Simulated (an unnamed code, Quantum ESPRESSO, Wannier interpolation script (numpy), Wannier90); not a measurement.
# 1 ML V on Ta(001), 1 substrate layers: Hall conductivities by two programs, part 2 of 2

Aim: run one cell of 1 ML V on Ta(001), 1 substrate layers through two programs and see how far the Hall conductivities agree.

unnamed code, and Quantum ESPRESSO with Wannier90; PBE, plane waves, spinors with spin–orbit coupling; Wannier interpolation.

So far. Step 4 (Interpolation on dense meshes): On the meshes from coarse to fine the spin Hall component z:xy at 200 K reads -0.120, -0.108 and -0.106 (hbar/e) e²/h. The value is small, and the last step changes it by about 0.002. Step 5 (The state with spin–orbit coupling, Quantum ESPRESSO): The run ends ferromagnetic, in the typed pattern.

## (8) Subspace and localisation

Level of this step: PBE plane-wave DFT on spinors with spin-orbit coupling, PseudoDojo norm-conserving fully relativistic potentials; Wannier functions (Wannier90).

Wannier90 first disentangles the subspace, then fixes the gauge.

File w.win:

```
num_wann = 36
num_bands = 160
exclude_bands = 1-16
dis_win_max = 31.55
dis_froz_max = 3.47
dis_num_iter = 200
dis_conv_tol = 1e-7
dis_mix_ratio = 0.8
num_iter = 200
conv_tol = 1e-6
conv_window = 4
num_print_cycles = 50
guiding_centres = true
spinors = true
spn_formatted = true
write_u_matrices = true
begin projections
f=0.000000,0.000000,0.451908:s;p;d
f=0.500000,0.500000,0.548092:s;p;d
end projections
begin unit_cell_cart
ang
 3.30256000 0.00000000 0.00000000
 0.00000000 3.30256000 0.00000000
 0.00000000 0.00000000 15.48987500
end unit_cell_cart
begin atoms_frac
Ta 0.00000000 0.00000000 0.45190800
V 0.50000000 0.50000000 0.54809200
end atoms_frac
mp_grid = 4 4 1
begin kpoints
 0.0000000000 0.0000000000 0.0000000000
 0.0000000000 0.2500000000 0.0000000000
 0.0000000000 0.5000000000 0.0000000000
 ... (the rest of the uniform mesh)
end kpoints
```

Started as:

```bash
OMP_NUM_THREADS=1 mpirun -n 2 wannier90.x w > wannier90.out
```

The program printed:

```text
[excerpt: banners, tables of k-points and intermediate centres left out]
                                    SYSTEM
                                    ------
                              Lattice Vectors (Ang)
                    a_1     3.302560   0.000000   0.000000
                    a_2     0.000000   3.302560   0.000000
                    a_3     0.000000   0.000000  15.489875
                   Unit Cell Volume:     168.94656  (Ang^3)
                        Reciprocal-Space Vectors (Ang^-1)
                    b_1     1.902520   0.000000   0.000000
[...]
 All done: wannier90 exiting
```

Wannier90's subspace iteration was stopped at its cap, which is common practice; the check of the interpolation is the first test of the model.

This step gave:

```
gauge-invariant spread : 36.60 Å²
diagonal spread        : 0.02746 Å²
off-diagonal spread    : 7.810 Å²
total spread           : 44.44 Å²
```

Interpolated by postw90 (geninterp) along a path through the zone, the model misses the run's bands near the Fermi energy by 6.7 meV r.m.s. (42 meV at most).

## (9) Sums over the zone

The same sums are made on Wannier90's model.

A script takes Wannier90's subspace and gauge as they are, with no iterations of its own, and reads the exact spin matrices. Pairs of states closer than 0.02 eV are damped in the spin and orbital sums (the key broadening serves the optics alone). Meshes are rounded to multiples of the Wannier mesh, and the results are averaged over the point group, which imposes its zeros and equalities. The key l_leaves_out drops the listed p shells from the orbital operator. The cell holds 15.5 Å along the normal, vacuum included. Logs give S/cm of that cell; tables and results give the sheet's conductance, and components with a current or field along the normal have no meaning. The axis is that of the majority spin, which the programs print as a positive magnetization.

File berry.in:

```
seed = w
model = wannier90
reduce_mesh = true
fermi_energy = 0.47009
temperature = 200
threads = 2
electrons = 10
moments = -0.000 -0.000 -0.369  0.000 0.000 1.981
meshes = 48 48 1  104 104 1  160 160 1
outer_window = -5.19 31.55
frozen_window = -5.19 3.47
l_leaves_out = 2 5  # p shells of the metals
broadening = 0.1
plane = -0.5 -0.5 -0.0  1 0 0  0 1 0
plane_points = 61
node_window = 0.2
node_mesh = 14
```

Started as:

```bash
python berry.py berry.in
```

The program printed:

```text
Wannier interpolation of Berry-phase quantities

 bands 160, functions 36, k-points 16 (4 4 1), neighbours 6
 states in the outer window: 134 to 158; frozen: 20 to 22
 subspace: Omega_I = 36.6029 A^2 [...]; least singular value of the projections 8.08e-02; [...]; share on the trial orbitals 0.8865
 total spread 44.4403 A^2
   n      centre (A)                     spread (A^2)
   1   -0.5734   -0.2938    7.7162     1.4032
   2    0.2322   -0.5605    7.6740     1.4004
   3   -0.5563   -0.2627    6.1772     1.6025
   4    0.2491   -0.5711    6.1344     1.6078
   5    0.5987   -0.2521    7.7133     1.4016
   6   -0.6487   -0.0204    6.2775     1.5516
[...]
sums are averaged over 8 operations of the point group (4 with time reversal)
 Fermi level of the model for 10 electrons at 200 K: 0.5288 eV (+59 meV from the typed one)
 model ready after 2 s

 anomalous Hall conductivity at the Fermi level (S/cm)
   mesh            T = 0: yz          zx          xy    |  T: yz          zx          xy       seconds   points summed
   48   48    1          0.0         0.0      -202.4  |         0.0         0.0      -132.8       2.7      2304
  104  104    1          0.0         0.0      -121.6  |         0.0         0.0      -117.8       2.1      1680
  160  160    1          0.0         0.0      -135.5  |         0.0         0.0      -120.8       4.4      3696
 mesh 48 48 1: spin Hall z:xy x:yz y:zx     -61.2      -1.5     -45.2; orbital    1134.1    -202.7     349.3; Nernst   0.000   0.000  -0.611
 mesh 104 104 1: spin Hall z:xy x:yz y:zx     -60.4      -1.7     -43.6; orbital    1132.5    -202.0     353.5; Nernst   0.000   0.000  -0.420
 mesh 160 160 1: spin Hall z:xy x:yz y:zx     -61.3      -1.7     -43.8; orbital    1132.6    -202.1     353.3; Nernst   0.000   0.000  -0.407
 largest part removed by the averaging on the shifted mesh 48 48 1 (noise of model and mesh): ahc 0, shc 4, ohc 11

 at the Fermi level, T = 200 K: states below 10.000, density of states 1.660 /eV a cell
 anomalous Nernst conductivity yz zx xy (A/(m K)):     0.000     0.000    -0.407
 plasma energies xx yy zz (eV):    1.838    1.838    0.000
 spin moment of the model (muB):    0.000    0.000    1.648
 orbital moment about the atoms (muB):   0.0000   0.0000  -0.0583
 spin Hall conductivity ((hbar/e) S/cm); rows current, columns field
   x         0.0        0.0        0.0
             0.0        0.0       -1.7
             0.0       43.8        0.0
   y         0.0        0.0        1.7
             0.0        0.0        0.0
           -43.8        0.0        0.0
   z         0.0      -61.3        0.0
            61.3        0.0        0.0
             0.0        0.0        0.0
 orbital (atom-centred) Hall conductivity ((hbar/e) S/cm); rows current, columns field
   x         0.0        0.0        0.0
             0.0        0.0     -202.1
             0.0     -353.3        0.0
   y         0.0        0.0      202.1
             0.0        0.0        0.0
           353.3        0.0        0.0
   z         0.0     1132.6        0.0
         -1132.6        0.0        0.0
             0.0        0.0        0.0
 Berry curvature dipole D_ab:   0.0000   0.0163   0.0000  -0.0163   0.0000   0.0000   0.0000   0.0000   0.0000

[...]
curvature map on 61 x 61 points: largest |Omega| x y z (A^2)       23.6       25.8      561.8

 touching points of neighbouring bands within 0.2 eV: 0 found (0 s; the search isn't exhaustive)
    k (fractional)              lower band  E-EF (eV)  Chern number

 done after 14 s
```

The job ended after 15 s (2 threads; peak memory 0.24 GiB).

Counting electrons on the dense mesh moves the Fermi energy by +59 meV from the typed one; the mesh and smearing of the self-consistent run and the miss of the model all enter. All sums of the script use the moved value.

The model follows the run's bands within 1.5 eV of the Fermi energy to 6.7 meV r.m.s. and 42 meV at worst, inside the 50 and 400 meV that were set as limits.

On the meshes from coarse to fine the Hall conductance at 200 K reads -0.531, -0.471 and -0.483 e²/h. The last step changes it by about 3 %.

On the meshes from coarse to fine the spin Hall component z:xy at 200 K reads -0.245, -0.242 and -0.245 (hbar/e) e²/h. The last step changes it by about 1 %, so at the Fermi energy the sum has settled for this model.

## (10) Side by side

Potentials: norm-conserving in the unnamed code, norm-conserving in Quantum ESPRESSO (the same PseudoDojo files). Cutoffs 910 and 966 eV, self-consistent meshes 6×6×1 and 6×6×1, smearing 0.05 and 0.05 eV.

```csv
quantity,unnamed code,Quantum ESPRESSO
"Hall conductivity, xy (e²/h)",-0.437,-0.483
spin Hall conductivity ((hbar/e) e²/h),-0.106,-0.245
"miss along the path near the Fermi energy, r.m.s. (eV)",0.02391,0.0067
```

The runs together. Table of anomalous Hall conductivity by shift of the Fermi energy, zero at the neutral filling:

```csv
shift of the Fermi energy (eV),unnamed code (e²/h),Quantum ESPRESSO (e²/h)
-1.50,-0.016,-0.455
-1.40,-0.906,-1.66
-1.30,-0.485,-0.435
-1.20,0.126,-0.027
-1.10,-0.818,-0.514
-1.00,-2.28,-1.67
-0.90,-0.903,-2.21
-0.80,-1.97,-1.04
-0.65,0.573,0.693
-0.55,0.599,0.711
-0.45,1.26,1.42
-0.35,1.24,0.655
-0.25,-0.884,-1.23
-0.15,-1.04,-1.10
-0.05,-0.925,-0.534
0.00,-0.437,-0.483
0.05,-0.14,-0.242
0.15,0.138,0.119
0.25,0.688,0.926
0.35,-0.078,-0.321
0.45,-1.21,-0.924
0.55,-0.865,1.62
0.65,1.21,1.41
0.80,2.50,1.99
0.90,2.62,2.39
1.00,2.19,2.08
1.10,1.51,1.29
1.20,0.661,0.428
1.30,-0.717,-0.427
1.40,0.315,0.778
1.50,0.558,-0.459
```

## (11) A check by hand

The log gives -120.8 S/cm for a cell 15.49 Å high. A sheet's conductance is that value times the height: -120.8 S/cm × 15.49×10⁻⁸ cm = -1.871×10⁻⁵ S. One quantum is e²/h = 3.874×10⁻⁵ S, so the sheet carries -0.483 e²/h, whatever the vacuum.

## (12) Results

| Property | Result |
| --- | --- |
| Hall conductivity, xy, the unnamed code | -0.437 e²/h |
| Hall conductivity, xy, Quantum ESPRESSO | -0.483 e²/h |
| spin Hall conductivity, the unnamed code | -0.106 (hbar/e) e²/h |
| spin Hall conductivity, Quantum ESPRESSO | -0.245 (hbar/e) e²/h |

What this shows: The Hall conductivities, -0.437 and -0.483, differ by 9.5 % of the larger. The spin Hall conductivities, -0.106 and -0.245, differ by 57 % of the larger, more than the last mesh step of either sum. The cause can lie in the models or in the self-consistent states themselves; these runs don't tell which. In doubt for the unnamed code: the spin Hall value (on a common mesh the model from a second program gives -0.245 against -0.106 for one component). A shift of the Fermi energy by ±0.1 eV moves the largest component of the unnamed-code model between -1.20 and 0.012 e²/h, so doping, disorder or another functional can change it much. The curve is so steep there that the model's miss of 24 meV alone stands for about 0.19 e²/h. Leaving out the off-diagonal position elements (the tight-binding limit) moves the Hall vector by 2.5 %. In doubt for Quantum ESPRESSO: the spin Hall value (on a common mesh the model from a second program gives -0.106 against -0.245 for one component). Over the scan the two curves (xy) lie furthest apart at a shift of 0.55 eV (-0.865 against 1.62), which is 85 % of the larger curve's peak. Both models are summed by one script on like meshes, so this tests the states and the Wannier functions, not the sum. The spin operators differ too: projected for the unnamed code, exact for Quantum ESPRESSO. The self-consistent runs give net moments of 1.58 and 1.58 μB a cell. In the results only the spin Hall component with the spin along the moments is given; where spin–orbit splittings are small, it also hangs on the damping of close pairs (0.02 eV here). Only the intrinsic part is computed; wherever there are carriers, scattering adds side-jump and skew parts of either sign. The typed magnetic state was kept; it was not shown to be the lowest, and a real sample may order otherwise. The atoms were not relaxed.

[Logs and program files are shortened in this print: banners, set-up blocks, solver, clock and traceback lines can be left out without a mark of their own.]

[Logs are printed without paths, hosts, clocks, repeated set-up lines and the standing remarks that a program may print on its own settings, such as how far it seeks lower states.]

[Hosts, paths, dates, database ids (printed as entryN), source tags and the programs' standing remarks are cut or masked in the printed files.]

[Where a cell is said to come from a database of computed structures, the database is the Materials Project.]

[Lattice constants of own cells that a recipe calls measured were typed without a cited source.]

[This study's Quantum ESPRESSO runs used version 7.5.]
